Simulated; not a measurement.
# 1T-NiTe2 bilayer (AA) in a perpendicular field, part 2 of 3

What dipole does a perpendicular field induce in the 1T-NiTe2 bilayer (AA)? A positive field points along +c.

Plane-wave DFT, PBE-D3(BJ), built-in PAW (the session's first sound run).

So far. Step 2 (Relaxation): The lattice constant a goes from 3.780 to 3.795 Å.

**3. Atoms held, field 0, start network**

A sawtooth potential applies the field, turning back in the middle of the vacuum. With the dipole correction the typed value is the field outside the slab. The induced dipole is small, so the SCF threshold is tight.

The cell differs from the one that the last finished run ended in (c 47.608 → 25.910 Å).

File input.yaml:

```yaml
crystal:
  lattice:
    - [3.7949016228, 0.0, 0.0]
    - [-1.8974508114, 3.2864812102, 0.0]
    - [0.0, 0.0, 25.9098038971]
  atoms:
    - { symbol: Te, position: [0.6666666667, 0.3333333333, 0.3473588621] }
    - { symbol: Ni, position: [0.0, 0.0, 0.399949536] }
    - { symbol: Te, position: [0.3333333333, 0.6666666667, 0.4505602727] }
    - { symbol: Te, position: [0.6666666667, 0.3333333333, 0.5494397273] }
    - { symbol: Ni, position: [0.0, 0.0, 0.600050464] }
    - { symbol: Te, position: [0.3333333333, 0.6666666667, 0.6526411379] }
kpoints:
  mp_grid: { grid: [12, 12, 1] }
  band_path:
    path: [[0, 0, 0], [0.5, 0, 0], [0.33333333, 0.33333333, 0], [0, 0, 0]]
    npoints: 16
hamiltonian:
  xc: pbe
  dispersion: d3bj
scf:
  occupations: { method: fermi_dirac, width: 0.02585 }
  convergence: { dr2_threshold: 1.0e-10 }
efield:
  axis: 3
  dipole_correction: true
  ramp_position: 0.97
  ramp_width: 0.06
  amplitude: 0
output:
  dos: { projected: true, e_range: [-6, 5] }
  bader: true
  write_potential: true
  write_density: true
  volumetric_format: npy
  elf: true
```

On the command line:

```bash
> dft run input.yaml --threads 4 --pin off --max-ram 6144MiB --backend cpu --events-out ev --progress --plain --runs-dir out
```

Numbers of over 12 decimals in the logs are rounded to 6 here.

Output:

```text
[...]
Crystal: 6 atoms, lattice volume = 323.144 Å³
Basis set: ecut = 420 eV, 6315 PW (Γ)
Bands: 60, of which v1, the nominal top of the filled ones, is band 50 counted from 1 (49 counted from 0)
Symmetry: 6 space group operations
k-points: 19 of 144 (time reversal used)
[...]
SCF iter   1: F=—  HF=-39602.757099 eV  |F-HF|=—  |Δ(HF+E_count)|=         —  Δρ=3.83e-3  dr2=4.44e-2  ethr=1.77e-3  p=0.000 e·Å  D=1.60e-13 V/Å  ΔV_dip=-0.00 eV  dr2_dipole=2.93e-7  V_vac-E_F(+/−)=4.57/4.57 eV  ⟨swp⟩=10.3  Hψ=5289  notcnv=0  defer=4
efield: sawtooth ramp at fractional position 0.9700 (set: `efield.ramp_position`, or a place that a band, a saddle search or an elastic batch's reference lends), width 0.0600; the density the first Hamiltonian is built on has a dipole p = 0.000 e·Å; the dipole correction subtracts the counter field D = 1.60e-13 V/Å, which shifts the + side's vacuum level by -0.00 eV against the − side's; the planar-averaged density in the ramp window peaks in size at 8.1e-6 e/Å³
[...]
SCF iter   2: F=—  HF=-39602.752649 eV  |F-HF|=—  |Δ(HF+E_count)|=   4.45e-3  Δρ=1.43e-3  dr2=5.45e-3  ethr=4.44e-5  p=-0.000 e·Å  D=-1.30e-5 V/Å  ΔV_dip=0.00 eV  dr2_dipole=3.50e-7  V_vac-E_F(+/−)=4.55/4.55 eV  ⟨swp⟩=3.1  Hψ=1864  notcnv=0  defer=68
[...]
SCF iter  11: F=-39602.753240 eV  HF=-39602.753240 eV  |F-HF|=1.09e-9  |Δ(HF+E_count)|=   7.14e-9  Δρ=1.58e-7  dr2=9.11e-11  ethr=1.00e-12  p=-0.000 e·Å  D=-7.09e-8 V/Å  ΔV_dip=0.00 eV  dr2_dipole=9.69e-15  V_vac-E_F(+/−)=4.54/4.54 eV  ⟨swp⟩=13.9  Hψ=4972  notcnv=0
SCF 1 converged in 11 iterations: F = -39602.753240 eV  dr2 = 9.11e-11
[...]
NSCF: frozen V_eff on 49 k-points
efield: sawtooth ramp at fractional position 0.9700 (kept from the solve that this one continues, or follows in the run), width 0.0600; the density the first Hamiltonian is built on has a dipole p = -0.000 e·Å; the dipole correction subtracts the counter field D = -7.09e-8 V/Å, which shifts the + side's vacuum level by +0.00 eV against the − side's; the planar-averaged density in the ramp window peaks in size at 7.1e-6 e/Å³
[...]
SCF converged after 11 iterations
Free energy (F): -39602.753240 eV
[...]
Internal energy: -39602.743940 eV  (E = F + TS)
E sigma→0 (E₀):  -39602.748590 eV
Entropy (-TS):   -0.009301 eV (-1.550 meV/atom)
Fermi energy:    2.585063 eV
Dipole field:    D = 0.000000 V/Å  (p = 0.000000 e·Å, saw-weighted, corrected)
Work function:   Φ+ = 4.5400 eV   Φ− = 4.5399 eV
Levels:          The Fermi level and band energies are counted from a zero that moves with the ramp; work functions are not
[...]
--- Band table (eV; the first three rows and the last of 19) ---
  k-point 0: bands = [... 46 lower, 2.6101, 3.0010, 3.0010, 3.7762, 3.9410, 3.9410, 4.2974, 4.2974, ... 6 higher]
  k-point 1: bands = [... 46 lower, 2.4061, 2.4827, 2.8392, 3.4251, 3.8623, 3.8973, 4.0644, 4.3319, ... 6 higher]
  k-point 2: bands = [... 46 lower, 1.9606, 2.0431, 2.4131, 2.4801, 3.1329, 3.7809, 4.1703, 4.3780, ... 6 higher]
  k-point 18: bands = [... 46 lower, 0.8140, 0.8140, 1.0383, 1.0383, 2.4885, 2.4885, 3.8842, 3.8842, ... 6 higher]
--- Bader charges: 6 sites ---
  site symbol  charge [e]  shift [e]
     0     Te     -0.0277     0.0032
     1     Ni     -0.0028     0.0065
     2     Te      0.0305     0.0032
     3     Te      0.0305     0.0032
     4     Ni     -0.0028     0.0065
     5     Te     -0.0277     0.0032
  estimated error of the sums over rays = 4.5e-4 e
```

Elapsed: 37 s, on 4 threads of Arm Neoverse V1, shared host; peak memory 1.1 GiB; 2.4 min of CPU time.

In the SCF lines HF is the Harris–Foulkes energy and dr2 the Hartree energy of the density residual, in eV; the loop may stop once dr2 is under the threshold and the program's other checks hold. Hψ counts applications of the Hamiltonian.

This step gave:

- energy at zero smearing: -39602.7486 eV
- work function, upper face: 4.540 eV
- dipole along the normal: 5.94e-8 e·Å

Running mean over a fixed 2.7 Å (it still follows the layers) of the planar mean; the ramp of the sawtooth is left out. Table of electron's electrostatic potential energy less the Fermi level by z:

```
z (Å)  electron's electrostatic potential energy less the Fermi level (eV)
  3.5                                                                 4.54
  4.0                                                                 4.54
  4.5                                                                 4.54
  5.0                                                                 4.53
  5.5                                                                 4.52
  6.0                                                                 4.45
  6.5                                                                 4.19
  7.0                                                                 3.28
  7.5                                                                 2.16
  8.0                                                                 1.24
  8.5                                                               -0.532
  9.0                                                                -2.75
  9.5                                                                -4.64
 10.0                                                                -5.25
 10.5                                                                -5.30
 11.0                                                                -5.17
 11.5                                                                -3.98
 12.0                                                                -2.29
 12.5                                                                -1.37
 13.0                                                                -1.05
 13.5                                                                -1.49
 14.0                                                                -2.55
 14.5                                                                -4.27
 15.0                                                                -5.25
 15.5                                                                -5.29
 16.0                                                                -5.22
 16.5                                                                -4.37
 17.0                                                                -2.34
 17.5                                                               -0.161
 18.0                                                                 1.47
 18.5                                                                 2.32
 19.0                                                                 3.51
 19.5                                                                 4.27
 20.0                                                                 4.47
 20.5                                                                 4.52
 21.0                                                                 4.53
 21.5                                                                 4.54
 22.0                                                                 4.54
 22.5                                                                 4.54
```

The density of states has structure finer than the step of the table below, so its rows give means over 0.2 eV, whole bins alone (the curve runs from -6 to 1.99 eV). Peaks (eV: height): -3.60: 16.7, -2.99: 12.7, -2.75: 13.3, -2.06: 41.7, -1.78: 23.7, -1.59: 13.1, 1.80: 15.9.

The density of states by energy, zero at the Fermi level; means over each step:

```
energy (eV)  density of states (states/eV a cell)
       -5.8                                  3.50
       -5.6                                  3.49
       -5.4                                  4.21
       -5.2                                  4.81
       -5.0                                  2.24
       -4.8                                  1.91
       -4.6                                  2.44
       -4.4                                  3.97
       -4.2                                  6.96
       -4.0                                  3.65
       -3.8                                  5.48
       -3.6                                  11.7
       -3.4                                  8.56
       -3.2                                  6.32
       -3.0                                  7.39
       -2.8                                  7.75
       -2.6                                  8.25
       -2.4                                  8.91
       -2.2                                  9.08
       -2.0                                  17.9
       -1.8                                  11.9
       -1.6                                  8.13
       -1.4                                  5.40
       -1.2                                  4.98
       -1.0                                  5.23
       -0.8                                  3.22
       -0.6                                  2.57
       -0.4                                  2.01
       -0.2                                  2.92
        0.0                                  3.62
        0.2                                  4.94
        0.4                                  3.35
        0.6                                  3.18
        0.8                                  3.98
        1.0                                  4.54
        1.2                                  5.06
        1.4                                  6.33
        1.6                                  3.35
        1.8                                  4.17
```

Projected DOS per atom over height of the atomic layer and energy from the Fermi level. Layers: Te Ni Te Te Ni Te from below.

Values in states/eV, 22 rows by 6 columns, each cell a mean:
```
0.4 0.2 0.5 0.5 0.2 0.4
0.9 0.5 1.2 1.2 0.5 0.9
0.8 0.6 1.0 1.0 0.6 0.8
0.7 0.5 0.6 0.6 0.5 0.7
0.8 0.6 0.5 0.5 0.6 0.8
0.8 0.6 0.5 0.5 0.6 0.8
0.4 0.2 0.3 0.3 0.2 0.4
0.6 0.4 0.5 0.5 0.4 0.6
0.9 0.9 0.7 0.7 0.9 0.9
0.7 1.9 0.5 0.5 1.9 0.7
0.8 4.1 0.5 0.5 4.1 0.8
0.5 5.5 0.4 0.4 5.5 0.5
0.8 2.9 0.7 0.7 2.9 0.8
0.7 2.2 0.7 0.7 2.2 0.7
1.0 2.0 0.6 0.6 2.0 1.0
1.0 2.4 1.2 1.2 2.4 1.0
0.8 0.7 0.6 0.6 0.7 0.8
1.1 0.6 0.8 0.8 0.6 1.1
0.4 0.2 0.4 0.4 0.2 0.4
0.6 0.3 0.8 0.8 0.3 0.6
0.5 0.4 1.2 1.2 0.4 0.5
0.4 0.3 1.0 1.0 0.3 0.4
```
Columns: height of the atomic layer (Å) from 9 to 16.9 (not evenly spaced); rows upwards: energy from the Fermi level (eV) from -5.96 to 1.96.

Electronic bands along the path, in eV, zero at the Fermi level:

```
  point  band 47  band 48  band 49  band 50  band 51  band 52  band 53  band 54
      Γ     0.03     0.42     0.42     1.19     1.36     1.36     1.71     1.71
halfway    -1.16    -1.12    -0.71    -0.17    -0.01     1.06     1.42     1.80
      M    -2.06    -1.98    -1.96    -1.08     0.38     0.86     1.18     1.74
halfway    -1.94    -1.77    -1.61    -1.28     0.22     0.43     0.86     1.53
      K    -1.77    -1.77    -1.55    -1.55    -0.10    -0.10     1.30     1.30
halfway    -1.34    -1.30    -0.94    -0.40     0.45     0.64     0.84     1.76
      Γ     0.03     0.42     0.42     1.19     1.36     1.36     1.71     1.71
```

Electrostatic potential energy in the ca plane at fractional y = 0.000, with atoms of Ni within 0.2 Å of it. With pseudopotentials it is smooth inside the atoms' cores, unlike the true potential.

Values in eV, 6 rows by 16 columns, each cell a mean:
```
  7   7   7   7   7   7   6   4 -31 -22   5   6   5 -22 -31   4
  7   7   7   7   7   7   5   2  -1  -1   2   5   2  -1  -1   2
  7   7   7   7   7   7   3  -5   2   0  -4   3  -4   0   2  -5
  7   7   7   7   7   7   4  -3   2   1  -2   3  -2   1   2  -3
  7   7   7   7   7   7   6   3  -9  -5   4   5   4  -5  -9   3
  7   7   7   7   7   7   7   4 -36 -27   5   6   5 -27 -36   4
```
Columns run along c (16.0 Å, from fractional 0.06 to 0.68 of the cell; values clipped at the 3rd and 97th percentile), rows up along a (3.8 Å). Atoms in or near the plane, at fractional coordinates: Ni at (0.40, 0.00), Ni at (0.60, 0.00).

ELF in the ca plane at fractional y = 0.000, with atoms of Ni within 0.2 Å of it. It is the smooth field of the valence electrons, not physical close to the nuclei.

Ten even steps from '0' (0.00) to '9' (0.68), each cell a mean:
```
00000000000000000012223575322100012224763222
00000000000000000124442333244310124432332344
00000000000000012467775323577632257763234777
00000000000000135898877535788753478875346788
00000000000000247998777535777864587775346778
00000000000000147998777535777764577775346778
00000000000000024688886434688742367875336788
00000000000000001245653232366421145642323565
00000000000000000012332454233210013323543233
00000000000000000001223796322100012235974221
```
Columns run along c (16.0 Å, from fractional 0.06 to 0.68 of the cell), rows up along a (3.8 Å). Atoms in or near the plane, at fractional coordinates: Ni at (0.40, 0.00), Ni at (0.60, 0.00).

Valence density in the ca plane at fractional y = 0.000, with atoms of Ni within 0.2 Å of it. It is the smooth field of the valence electrons, not physical close to the nuclei.

Ten steps, logarithmic in the rise over the least value, from '0' (0 e/Å³) to '9' (45 e/Å³), each cell a mean:
```
00000000000000000000013787310000000025874100
00000000000000000000001343100000000012432100
00000000000000000000011111110000000011111100
00000000000000000000111000111000001110001111
00000000000000000001111000111100011110001111
00000000000000000001111000111100001110001111
00000000000000000000111111111000000111111110
00000000000000000000001222100000000011221100
00000000000000000000002565200000000014663100
00000000000000000000013898310000000026985100
```
Columns run along c (16.0 Å, from fractional 0.06 to 0.68 of the cell), rows up along a (3.8 Å). Atoms in or near the plane, at fractional coordinates: Ni at (0.40, 0.00), Ni at (0.60, 0.00).

The work function of the upper face is 4.54 eV.

**4. Atoms held, field 0.1 V/Å**

input.yaml: that of step 3 with these lines changed.

```diff
@@ -26,8 +26,6 @@
   dipole_correction: true
-  ramp_position: 0.97
-  ramp_width: 0.06
-  amplitude: 0
+  ramp_position: 0.9645
+  ramp_width: 0.071
+  amplitude: 0.1
 output:
-  dos: { projected: true, e_range: [-6, 5] }
-  bader: true
   write_potential: true
@@ -35,2 +33 @@
   volumetric_format: npy
-  elf: true
```

Output:

```text
[...]
Crystal: 6 atoms, lattice volume = 323.144 Å³
Basis set: ecut = 420 eV, 6315 PW (Γ)
Bands: 60, of which v1, the nominal top of the filled ones, is band 50 counted from 1 (49 counted from 0)
Symmetry: 6 space group operations
k-points: 19 of 144 (time reversal used)
[...]
k-point 0: bands = [... 46 lower, 2.6095, 3.0004, 3.0004, 3.7754, 3.9404, 3.9404, 4.2968, 4.2968, ... 6 higher]
  k-point 1: bands = [... 46 lower, 2.4054, 2.4821, 2.8386, 3.4244, 3.8616, 3.8966, 4.0636, 4.3313, ... 6 higher]
  k-point 2: bands = [... 46 lower, 1.9600, 2.0426, 2.4125, 2.4795, 3.1323, 3.7802, 4.1696, 4.3775, ... 6 higher]
  k-point 18: bands = [... 46 lower, 0.8133, 0.8133, 1.0356, 1.0398, 2.4862, 2.4896, 3.8820, 3.8852, ... 6 higher]
[key lines of the parts left out:]
SCF converged after 16 iterations
Free energy (F): -39602.756957 eV
Fermi energy:    2.584461 eV
Dipole field:    D = 0.041620 V/Å  (p = 0.074325 e·Å, saw-weighted, corrected)
```

Elapsed: 30 s, on 4 threads; peak memory 0.98 GiB.

The dipole is 0.0743 e·Å.

**5. Single point, field -0.1 V/Å**

input.yaml: that of step 4 with these lines changed.

```diff
@@ -28,3 +28,3 @@
   ramp_width: 0.071
-  amplitude: 0.1
+  amplitude: -0.1
 output:
```

Output:

```text
[...]
Crystal: 6 atoms, lattice volume = 323.144 Å³
Basis set: ecut = 420 eV, 6315 PW (Γ)
Bands: 60, of which v1, the nominal top of the filled ones, is band 50 counted from 1 (49 counted from 0)
Symmetry: 6 space group operations
k-points: 19 of 144 (time reversal used)
[...]
k-point 0: bands = [... 46 lower, 2.6095, 3.0004, 3.0004, 3.7754, 3.9404, 3.9404, 4.2968, 4.2968, ... 6 higher]
  k-point 1: bands = [... 46 lower, 2.4054, 2.4821, 2.8386, 3.4244, 3.8616, 3.8966, 4.0636, 4.3313, ... 6 higher]
  k-point 2: bands = [... 46 lower, 1.9600, 2.0426, 2.4125, 2.4795, 3.1323, 3.7802, 4.1696, 4.3775, ... 6 higher]
  k-point 18: bands = [... 46 lower, 0.8133, 0.8133, 1.0356, 1.0398, 2.4862, 2.4896, 3.8820, 3.8852, ... 6 higher]
[key lines of the parts left out:]
SCF converged after 16 iterations
Free energy (F): -39602.756957 eV
Fermi energy:    2.584461 eV
Dipole field:    D = -0.041620 V/Å  (p = -0.074325 e·Å, saw-weighted, corrected)
```

It took 30 s on 4 threads; peak memory 0.97 GiB; 1.9 min of CPU time.

The dipole is -0.0743 e·Å.

**6. Atoms held, field 0.5 V/Å**

input.yaml: that of step 5 with these lines changed.

```diff
@@ -26,5 +26,5 @@
   dipole_correction: true
-  ramp_position: 0.9645
-  ramp_width: 0.071
-  amplitude: -0.1
+  ramp_position: 0.9014
+  ramp_width: 0.1971
+  amplitude: 0.5
 output:
```

Output:

```text
[...]
Crystal: 6 atoms, lattice volume = 323.144 Å³
Basis set: ecut = 420 eV, 6315 PW (Γ)
Bands: 60, of which v1, the nominal top of the filled ones, is band 50 counted from 1 (49 counted from 0)
Symmetry: 6 space group operations
k-points: 19 of 144 (time reversal used)
[...]
k-point 0: bands = [... 46 lower, 2.5941, 2.9853, 2.9853, 3.7521, 3.9252, 3.9252, 4.2822, 4.2822, ... 6 higher]
  k-point 1: bands = [... 46 lower, 2.3901, 2.4673, 2.8236, 3.4088, 3.8452, 3.8815, 4.0438, 4.3166, ... 6 higher]
  k-point 2: bands = [... 46 lower, 1.9447, 2.0296, 2.3975, 2.4642, 3.1177, 3.7651, 4.1511, 4.3628, ... 6 higher]
  k-point 18: bands = [... 46 lower, 0.7980, 0.7981, 1.0128, 1.0335, 2.4644, 2.4813, 3.8608, 3.8770, ... 6 higher]
[key lines of the parts left out:]
SCF converged after 18 iterations
Free energy (F): -39602.846222 eV
Fermi energy:    2.569507 eV
Dipole field:    D = 0.208455 V/Å  (p = 0.372260 e·Å, saw-weighted, corrected)
```

Wall time 31 s (4 threads); peak memory 0.97 GiB.

The dipole is 0.372 e·Å.

**7. Atoms held, field -0.3 V/Å**

input.yaml: that of step 6 with these lines changed.

```diff
@@ -26,6 +26,8 @@
   dipole_correction: true
-  ramp_position: 0.9014
-  ramp_width: 0.1971
-  amplitude: 0.5
+  ramp_position: 0.9617
+  ramp_width: 0.0766
+  amplitude: -0.3
 output:
+  dos: { projected: true, e_range: [-6, 5] }
+  bader: true
   write_potential: true
@@ -33 +35,2 @@
   volumetric_format: npy
+  elf: true
```

Output:

```text
[...]
Crystal: 6 atoms, lattice volume = 323.144 Å³
Basis set: ecut = 420 eV, 6315 PW (Γ)
Bands: 60, of which v1, the nominal top of the filled ones, is band 50 counted from 1 (49 counted from 0)
Symmetry: 6 space group operations
k-points: 19 of 144 (time reversal used)
[...]
k-point 18: bands = [... 46 lower, 0.8082, 0.8082, 1.0266, 1.0391, 2.4778, 2.4879, 3.8738, 3.8836, ... 6 higher]
--- Bader charges: 6 sites ---
  site symbol  charge [e]  shift [e]
     0     Te     -0.0049     0.0032
     1     Ni     -0.0046     0.0065
     2     Te      0.0301     0.0032
     3     Te      0.0309     0.0032
     4     Ni     -0.0011     0.0065
     5     Te     -0.0504     0.0032
  estimated error of the sums over rays = 4.7e-4 e
[key lines of the parts left out:]
SCF converged after 16 iterations
Free energy (F): -39602.786696 eV
Fermi energy:    2.579464 eV
Dipole field:    D = -0.124931 V/Å  (p = -0.223102 e·Å, saw-weighted, corrected)
```

Run time: 41 s. Hardware: 4 threads; peak memory 1.1 GiB; 2.7 min of CPU time.

The dipole is -0.223 e·Å.

(Continued in part 3 of 3.)

[Logs are printed without paths, hosts, clocks, repeated set-up lines and the standing remarks that a program may print on its own settings, such as how far it seeks lower states.]

[Hosts, paths, dates, database ids (printed as entryN), source tags and the programs' standing remarks are cut or masked in the printed files.]

[Maps of the electrostatic potential energy from the program leave out the sawtooth potential of an applied field or a dipole correction, so their vacuum need not be flat; planar profiles and work functions include it.]

[The density of states shown here was stored with 400 of the rows of the run's finer table, so its peaks can read low, often by over a quarter, or be missed, and its means over a window can be off by a tenth or more.]
